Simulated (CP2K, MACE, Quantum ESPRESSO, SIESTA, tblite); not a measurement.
# Counterpoise by hand: twisted 2H-WTe2 alternating trilayer, 38.21° (63 atoms), CP2K double zeta, PBE+D3(BJ)

The cell holds 63 atoms (21 W and 42 Te). Recipe: 2H-WTe2 (a = 3.52 Å) under 2H-WTe2 (a = 3.52 Å), alternating trilayer, commensurate cell of 7 unit cells a layer, twist 38.21 deg; facing planes 3.66, 3.48 Å apart; 14 Å of vacuum; layers as built, displaced by a Gaussian of 0.01 Å.

Calculated with CP2K 2026.2: PBE+D3(BJ); DZVP-MOLOPT-SR, GTH-PBE potentials, 600 Ry; k-points Γ. All runs use one cell and frozen positions; the face is 75.11 Å².

```
                                              run  free energy (eV)
                                       whole cell        -48357.608
                                 lower part alone        -32237.651
                                 upper part alone        -16117.780
lower part, with the upper part's basis functions        -32237.709
upper part, with the lower part's basis functions        -16117.840
```

**Question.** Find the interaction energy per area with and without counterpoise, and the basis set superposition error of each part.

**Working.**

Uncorrected: -48357.608 − (-32237.651) − (-16117.780) = -2.177 eV, or -29.0 meV/Å².

The added functions change the lower part by -32237.709 − (-32237.651) = -0.058 eV and the upper part by -16117.840 − (-16117.780) = -0.060 eV, both downwards, as a larger basis should.

Counterpoise: -48357.608 − (-32237.709) − (-16117.840) = -2.059 eV, or -27.4 meV/Å².

A plane-wave run of the same three cells (Quantum ESPRESSO, PBE+D3(BJ); plane waves, SSSP efficiency, 45/360 Ry; k-points Γ), whose basis doesn't follow the atoms, gives -2.153 eV, or -28.7 meV/Å². The uncorrected value lies 0.3 meV/Å² from it and the corrected one 1.2, on the other side. The dispersion terms, which don't depend on the basis, add -37.6 meV/Å² here and -38.2 in the plane-wave runs, so the programs' settings for them differ; with each taken off, the corrected value is 10.2 against 9.5 meV/Å².

Limits: the two programs also differ in potentials, and the geometry isn't a DFT minimum.

Wall times in the study that this comes from, which may hold more runs than are used here (PBE+D3(BJ), Te2W, k-mesh 1×1×1), on shared hosts:

| program | run | atoms | basis | hardware | runs | wall time |
| --- | --- | --- | --- | --- | --- | --- |
| Quantum ESPRESSO's pw.x | SCF | 63 | – | 4 MPI ranks of Arm Neoverse V1 | 1 | 12 min |
| Quantum ESPRESSO's pw.x | SCF | 42 | – | 4 MPI ranks of Arm Neoverse V1 | 1 | 6.1 min |
| Quantum ESPRESSO's pw.x | SCF | 21 | – | 4 MPI ranks of Arm Neoverse V1 | 1 | 4.8 min |

[Logs are printed without paths, hosts, clocks, repeated set-up lines and the standing remarks that a program may print on its own settings, such as how far it seeks lower states.]

[Hosts, paths, dates, database ids (printed as entryN), source tags and the programs' standing remarks are cut or masked in the printed files.]

[This study's Quantum ESPRESSO runs used version 7.5.]
